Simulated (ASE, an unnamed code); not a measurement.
# Relaxing h-BN/fluorographene heterobilayer (74 atoms), part 2 of 2

Aim: bring h-BN/fluorographene heterobilayer (74 atoms) to a nearby minimum of the energy and see what moves.

unnamed code; Kohn-Sham DFT, PBE+D4, PAW (set soft_2), plane waves.

So far. Step 3 (Relaxation): The relaxation changed the energy by -5.57 meV/atom, and atoms moved by 0.11 Å r.m.s., 0.18 Å at most.

### 5. Single point at the relaxed geometry

The electronic structure is read at the final geometry, in a run of its own.

input.yaml

```yaml
crystal:
  lattice:
    - [9.0175, 0.0, 0.0]
    - [-4.50875, 7.80938, 0.0]
    - [0.0, 0.0, 22.15]
  atoms:
    - { symbol: B, position: [0.25642, 0.89771, 0.35429] }
    - { symbol: "N", position: [0.20515, 0.71822, 0.35434] }
    - { symbol: B, position: [0.33335, 0.66695, 0.35428] }
    - { symbol: "N", position: [0.28206, 0.48748, 0.35431] }
    [... 64 atom lines left out ...]
    - { symbol: F, position: [0.34709, 0.68033, 0.49637] }
    - { symbol: F, position: [0.34705, 0.51357, 0.64236] }
    - { symbol: C, position: [0.34703, 0.18025, 0.55822] }
    - { symbol: C, position: [0.34704, 0.01359, 0.58045] }
    - { symbol: F, position: [0.34719, 0.18031, 0.49633] }
    - { symbol: F, position: [0.34714, 0.01357, 0.64235] }
kpoints:
  mp_grid: { grid: [2, 2, 1] }
hamiltonian:
  xc: pbe
  dispersion: d4
scf:
  occupations: { method: gaussian, width: 0.025 }
output:
  forces: true
  populations: true
  dos:
    method: { smearing: { sigma: 0.15 } }
    de: 0.1
    projected:
      site_lists:
        B: [B]
        C: [C]
        F: [F]
        "N": ["N"]
        layer_1: [0, 1, 2, 3, 4, 5, 6, 7, 8, 9, 10, 11, 12, 13, 14, 15, 16, 17, 18, 19, 20, 21, 22, 23, 24, 25]
        layer_2: [26, 27, 28, 29, 30, 31, 32, 33, 34, 35, 36, 37, 38, 39, 40, 41, 42, 43, 44, 45, 46, 47, 48, 49, 50, 51, 52, 53, 54, 55, 56, 57, 58, 59, 60, 61, 62, 63, 64, 65, 66, 67, 68, 69, 70, 71, 72, 73]
  eigenvalues: true
  write_density: true
  write_potential: true
  volumetric_format: npy
  elf: true
```

Run with:

```
> dft run input.yaml --threads 8 --pin off --max-ram 15872MiB --backend cpu --events-out ev --progress --plain --runs-dir out
```

Numbers of over 12 decimals in the logs are rounded to 6 here.

Log:

```text
[...]
Crystal: 74 atoms, lattice volume = 1559.827 Å³
Basis set: ecut = 420 eV, 30387 PW (Γ), exchange–correlation on 128×128×300 points (8 copies of the dense FFT grid, shifted against one another)
Bands: 258, of which v1, the nominal top of the filled ones, is band 184 counted from 1 (183 counted from 0)
Symmetry: 1 space group operations
[...]
k-points: 4
[...]
SCF iter   1: F=—  HF=-32454.892998 eV  |F-HF|=—  |Δ(HF+E_count)|=         —  Δρ=4.93e-3  dr2=4.36e-1  ethr=1.77e-3  ⟨swp⟩=8.8  Hψ=4921  notcnv=0  defer=221
[...]
SCF iter   9: F=-32454.749058 eV  HF=-32454.749058 eV  |F-HF|=2.85e-8  |Δ(HF+E_count)|=   3.91e-7  Δρ=1.35e-6  dr2=1.62e-8  ethr=2.72e-11  ⟨swp⟩=22.5  Hψ=10218  notcnv=0
SCF 1 converged in 9 iterations: F = -32454.749058 eV  dr2 = 1.62e-8
[...]
WARN: The output density's exchange-correlation potential varies sharply where the density is thin. Do not read a vacuum level from v_tot or v_xc, or from such a field of the output density. On a cell that repeats whose density bears no net charge and no dipole along the vacuum's axis use v_es (v_loc + v_h of the components); [...]
SCF converged after 9 iterations
Free energy (F): -32454.749058 eV
[...]
Internal energy: -32454.749058 eV  (E = F + TS)
E sigma→0 (E₀):  -32454.749058 eV
Fermi energy:    -0.452023 eV
[...]
--- Forces (eV/Å), atoms counted from 1 ---
  atom   1  B      0.00134397     0.00249565     0.00461376
  atom   2  N     -0.00591387     0.00320903    -0.00379530
  atom   3  B      0.00108740     0.00288391     0.00289115
  atom   4  N      0.00205633    -0.00418536    -0.00220521
  atom   5  B      0.00047913    -0.00171082     0.00371943
  atom   6  N     -0.00025230    -0.00201873    -0.00259548
  atom   7  B      0.00013960    -0.00129759    -0.00032573
  atom   8  N     -0.00000402     0.00293965    -0.00190994
  atom   9  B      0.00241242    -0.00298548    -0.00080193
  atom  10  N     -0.00177080     0.00107896    -0.00077962
  atom  11  B     -0.00270178     0.00388900     0.00298420
  atom  12  N      0.00316866    -0.00144409     0.00045691
  atom  13  B     -0.00087200     0.00544462    -0.00197205
  atom  14  N      0.00523486    -0.00400450    -0.00075254
[...]
atom  73  F     -0.00460590    -0.00128484    -0.01241584
  atom  74  F     -0.00441859     0.00122999     0.00227593
  max |Σ_I F_I| component: 5.73e-5 eV/Å
--- Band table (eV) ---
[...]
--- Löwdin populations: 74 sites ---
  site symbol       q [e]
     0      B      2.5848
     1      N      5.3483
     2      B      2.5850
[...]
73      F      7.2163
  spilling = 0.007343 (of n_electrons = 368.000000)
```

Elapsed: 11 s, on 8 threads of AMD EPYC 9R45, shared host; peak memory 7 GiB; 85 s of CPU time.

The program notes that the exchange-correlation potential is rough where the density is thin.

Numbers from this run:

```
free energy                                      : -32454.7491 eV
free energy per atom                             : -438.5777 eV/atom
SCF cycles                                       : 9
r.m.s. force component                           : 0.00711 eV/Å
longest force                                    : 0.03066 eV/Å
Fermi energy                                     : -0.452 eV
gap (highest filled to lowest empty level) : 1.647 eV
potential in mid-vacuum, over the Fermi level    : 5.317 eV
potential 4.5 Å over the upper face              : 5.31 eV
potential 4.5 Å under the lower face             : 5.325 eV
spilling of the projection                       : 0.007343
```

Löwdin charges by element (they lack the spilled electrons, 0.037 e an atom on average):

| element | coordination | atoms | mean charge (e) | spread | least | most |
| --- | --- | --- | --- | --- | --- | --- |
| B | all | 13 | 0.415 | 2.0e-4 | 0.415 | 0.416 |
| C | all | 24 | 0.290 | 9.0e-4 | 0.289 | 0.291 |
| F | all | 24 | -0.214 | 0.0022 | -0.216 | -0.212 |
| N | all | 13 | -0.348 | 0 | -0.348 | -0.348 |

By region:

| region | atoms | mean length of the force (eV/Å) |
| --- | --- | --- |
| layer 1 | 26 | 0.005 |
| layer 2 | 48 | 0.013 |

States in the cell by windows of 1 eV, zero at the Fermi level; the larger projections on atomic orbitals stand beside the total:

| from (eV) | to (eV) | total | layer 2 | F p | layer 1 | C p | N p | B p |
| --- | --- | --- | --- | --- | --- | --- | --- | --- |
| -10 | -9 | 31.2 | 28.0 | 15.9 | 3.0 | 10.6 | 2.0 | 0.3 |
| -9 | -8 | 26.5 | 17.7 | 9.1 | 8.7 | 8.1 | 5.6 | 1.6 |
| -8 | -7 | 23.4 | 16.2 | 11.0 | 7.1 | 4.9 | 4.6 | 1.1 |
| -7 | -6 | 38.0 | 35.1 | 31.4 | 2.6 | 2.5 | 1.8 | 0.4 |
| -6 | -5 | 38.9 | 22.6 | 20.6 | 15.9 | 1.5 | 10.3 | 4.3 |
| -5 | -4 | 21.9 | 13.3 | 10.0 | 8.5 | 2.8 | 5.5 | 2.9 |
| -4 | -3 | 25.7 | 14.4 | 9.1 | 11.1 | 5.1 | 7.7 | 3.0 |
| -3 | -2 | 13.1 | 3.4 | 1.6 | 9.6 | 1.8 | 7.0 | 2.6 |
| -2 | -1 | 7.9 | 0.0 | 0.0 | 7.9 | 0.0 | 6.6 | 1.3 |
| -1 | 0 | 2.9 | 0.0 | 0.0 | 2.9 | 0.0 | 2.7 | 0.2 |
| 0 | 1 | 0.5 | 0.5 | 0.1 | 0.0 | 0.3 | 0.0 | 0.0 |
| 1 | 2 | 3.0 | 2.9 | 0.7 | 0.0 | 1.9 | 0.0 | 0.0 |
| 2 | 3 | 3.6 | 3.4 | 0.7 | 0.0 | 2.4 | 0.0 | 0.0 |
| 3 | 4 | 9.9 | 9.2 | 1.6 | 0.0 | 6.5 | 0.0 | 0.0 |
| 4 | 5 | 12.4 | 3.6 | 0.7 | 7.6 | 2.7 | 0.8 | 6.6 |

Between -26 and -10 eV lie 90 more states.

The stored curve holds about 320 of the 368 electrons; the rest, give or take the few that broadening carries across the Fermi level, lie in deeper levels below its range.

The levels nearest the highest filled one (over half full), pooled over k-points and spins:

| level less the highest filled one (eV) | occupation |
| --- | --- |
| -3.0e-4 | 2 |
| -3.0e-4 | 2 |
| -3.0e-4 | 2 |
| -1.0e-4 | 2 |
| 0 | 2 |
| 0 | 2 |
| 1.65 | 0 |
| 2.56 | 0 |
| 2.56 | 0 |
| 2.56 | 0 |
| 2.56 | 0 |
| 2.56 | 0 |

Planar average of the electrostatic potential energy along the normal, with the Fermi level as zero, after a running mean with a triangular window 4 Å wide at its base:

| height (Å) | potential energy (eV) |
| --- | --- |
| 0.0 | 5.32 |
| 0.6 | 5.32 |
| 1.3 | 5.32 |
| 1.9 | 5.32 |
| 2.5 | 5.32 |
| 3.1 | 5.33 |
| 3.8 | 5.33 |
| 4.4 | 5.32 |
| 5.0 | 5.23 |
| 5.6 | 4.58 |
| 6.3 | 1.09 |
| 6.9 | -2.87 |
| 7.5 | -6.28 |
| 8.1 | -6.45 |
| 8.9 | -2.47 |
| 9.5 | 0.31 |
| 10.0 | 1.06 |
| 10.6 | -1.50 |
| 11.4 | -6.54 |
| 12.0 | -9.90 |
| 12.6 | -11.74 |
| 13.1 | -10.45 |
| 13.9 | -6.33 |
| 14.5 | -2.20 |
| 15.1 | 1.41 |
| 15.7 | 3.56 |
| 16.4 | 5.04 |
| 17.0 | 5.29 |
| 17.6 | 5.30 |
| 18.2 | 5.31 |
| 18.9 | 5.31 |
| 19.5 | 5.31 |
| 20.1 | 5.31 |
| 20.7 | 5.31 |
| 21.4 | 5.32 |
| 22.0 | 5.32 |

Valence density in the ca plane at fractional y = 0.026, with atoms of B and N and C and F within 0.2 Å of it. It is the smooth field of the valence electrons, not physical close to the nuclei.

Values in units of 1e0 e/Å³, 13 rows by 16 columns, each cell a mean:
```
0.0 0.0 0.0 0.1 0.4 0.1 0.1 1.9 1.0 1.0 0.6 0.2 0.0 0.0 0.0 0.0
0.0 0.0 0.0 0.2 0.6 0.1 0.0 0.1 0.5 1.6 5.8 1.5 0.0 0.0 0.0 0.0
0.0 0.0 0.0 0.3 0.8 0.1 0.0 0.1 0.4 1.1 2.8 0.7 0.0 0.0 0.0 0.0
0.0 0.0 0.0 0.4 1.2 0.2 0.0 0.1 0.1 0.2 0.1 0.0 0.0 0.0 0.0 0.0
0.0 0.0 0.0 0.3 1.1 0.2 0.0 0.2 0.2 0.2 0.1 0.0 0.0 0.0 0.0 0.0
0.0 0.0 0.0 0.3 0.7 0.1 0.2 4.0 1.2 0.7 0.1 0.0 0.0 0.0 0.0 0.0
0.0 0.0 0.0 0.6 2.1 0.2 0.3 5.6 1.5 0.9 0.1 0.0 0.0 0.0 0.0 0.0
0.0 0.0 0.0 0.7 2.7 0.3 0.1 0.4 0.6 1.3 2.6 0.7 0.0 0.0 0.0 0.0
0.0 0.0 0.0 0.2 0.6 0.1 0.0 0.1 0.5 1.5 6.0 1.5 0.0 0.0 0.0 0.0
0.0 0.0 0.0 0.1 0.4 0.1 0.0 0.1 0.2 0.5 0.6 0.2 0.0 0.0 0.0 0.0
0.0 0.0 0.0 0.4 1.4 0.2 0.0 0.1 0.1 0.1 0.1 0.0 0.0 0.0 0.0 0.0
0.0 0.0 0.0 0.3 0.9 0.1 0.1 1.1 0.6 0.4 0.1 0.0 0.0 0.0 0.0 0.0
0.0 0.0 0.0 0.1 0.2 0.1 0.4 7.2 1.7 0.9 0.1 0.0 0.0 0.0 0.0 0.0
```
Columns run along c (16.0 Å, from fractional 0.17 to 0.89 of the cell), rows up along a (9.0 Å). Atoms in or near the plane, at fractional coordinates: B at (0.35, 0.87), N at (0.35, 0.44), C at (0.56, 0.51), F at (0.50, 0.51), C at (0.58, 0.85), F at (0.64, 0.85), C at (0.56, 0.01), F at (0.50, 0.01), C at (0.58, 0.35), F at (0.64, 0.35).

Electrostatic potential energy in the ca plane at fractional y = 0.026, with atoms of B and N and C and F within 0.2 Å of it. With pseudopotentials it is smooth inside the atoms' cores, unlike the true potential.

Ten even steps from '0' (-47 eV) to '9' (5 eV), each cell a mean:
```
99999999999889999996336314789999999999999999
99999999998557999999888765577679999999999999
99999999985004899999998730041027999999999999
99999999984004899999998720030017999999999999
99999999997447999999998852264358999999999999
99999999998778999999999887788899999999999999
99999999998558999999999888899999999999999999
99999999998568999999999888899999999999999999
99999999997447999999998888899999999999999999
99999999986116899998678656889999999999999999
99999999997337999983014101789999999999999999
99999999998558999982003000689999999999999999
99999999995005999996336314789999999999999999
99999999994004999999888765577679999999999999
99999999997226999999998730042027999999999999
99999999999889999999998720030017999999999999
99999999999889999999998852264348999999999999
99999999999889999999999887788899999999999999
99999999999779999999999888899999999999999999
99999999998558999999999888899999999999999999
99999999998558999999998888899999999999999999
99999999998888999998678656889999999999999999
99999999999889999983014101789999999999999999
99999999999999999982003000689999999999999999
```
Columns run along c (16.0 Å, from fractional 0.17 to 0.89 of the cell; values clipped at the 3rd and 97th percentile), rows up along a (9.0 Å). Atoms in or near the plane, at fractional coordinates: B at (0.35, 0.87), N at (0.35, 0.44), C at (0.56, 0.51), F at (0.50, 0.51), C at (0.58, 0.85), F at (0.64, 0.85), C at (0.56, 0.01), F at (0.50, 0.01), C at (0.58, 0.35), F at (0.64, 0.35).

Mean Löwdin charges: B +0.42, C +0.29, F -0.21, N -0.35 e (they miss 0.73 % of the electrons, so they add up to more than the cell's charge). Charges this small depend on the projection, at times even in sign. The largest share in the top eV of filled states is N p (88 % of the projected weight), and in the lowest eV of empty states C p (65 % of the projected weight). The potential stands 6.13 eV above the highest filled level over the upper face and 6.15 eV under the lower one, a reading of the ionisation potential at this level on the run's k-points.

Local excerpt of 8 atoms (numbers count through the whole input) about C27, picked at random; x, y, z are measured from there.

| atom | x | y | z | distance (Å) | bonds | Löwdin charge (e) |
| --- | --- | --- | --- | --- | --- | --- |
| C27 | 0.00 | 0.00 | 0.00 | 0.00 | 4 | 0.29 |
| F29 | 0.00 | 0.00 | -1.37 | 1.37 | 1 | -0.21 |
| C32 | 0.75 | 1.30 | 0.49 | 1.58 | 4 | 0.29 |
| C68 | -1.50 | 0.00 | 0.49 | 1.58 | 4 | 0.29 |
| C28 | 0.75 | -1.30 | 0.49 | 1.58 | 4 | 0.29 |
| F70 | -1.50 | 0.00 | 1.86 | 2.39 | 1 | -0.22 |
| F34 | 0.75 | 1.30 | 1.86 | 2.39 | 1 | -0.22 |
| F30 | 0.75 | -1.30 | 1.86 | 2.39 | 1 | -0.22 |

The column of bonds counts only the pairs C-C within 1.85 Å, C-F within 1.62 Å, B-N within 1.82 Å; other neighbours, such as metal atoms beside each other in a compound, aren't counted, and periodic images can show an atom twice.

### 6. Summary of results

```json
{
 "energy change in the relaxation": "-5.569 meV/atom",
 "r.m.s. displacement": "0.113 Å",
 "largest displacement": "0.18 Å",
 "free energy per atom": "-438.5777 eV/atom",
 "r.m.s. force component": "0.00711 eV/Å",
 "gap (highest filled to lowest empty level)": "1.647 eV",
 "potential in mid-vacuum, over the Fermi level": "5.317 eV",
 "wall time of the 3 DFT runs": "38 s"
}
```

**Reading.** Relaxation lowers the energy by 5.57 meV/atom and moves atoms by 0.11 Å r.m.s.; the r.m.s. force component goes from 0.40 to 0.0071 eV/Å, and the gap from 1.49 to 1.65 eV. By the final cutoffs no bond was broken or made. From the first step to the last the energy fell by 0.412 eV, and the largest move was 0.18 Å (B15). The C-F bonds go from 1.375 Å (spread 0.012) to 1.371 Å (spread 0.000). Counting bonds as in the table, all B atoms have 3, all C atoms have 4, all F atoms have 1 and all N atoms have 3 bonded neighbours. Between filled and empty levels lie 1.65 eV on the run's k-points; the mesh holds the band edges only if they fold onto it, so the gap at this level can be narrower or closed, while semilocal functionals tend to narrow gaps against experiment. The potential stands 6.13 eV above the highest filled level over the upper face and 6.15 eV under the lower one, a reading of the ionisation potential at this level on the run's k-points.

[Logs are printed without paths, hosts, clocks, repeated set-up lines and the standing remarks that a program may print on its own settings, such as how far it seeks lower states.]

[Hosts, paths, dates, database ids (printed as entryN), source tags and the programs' standing remarks are cut or masked in the printed files.]
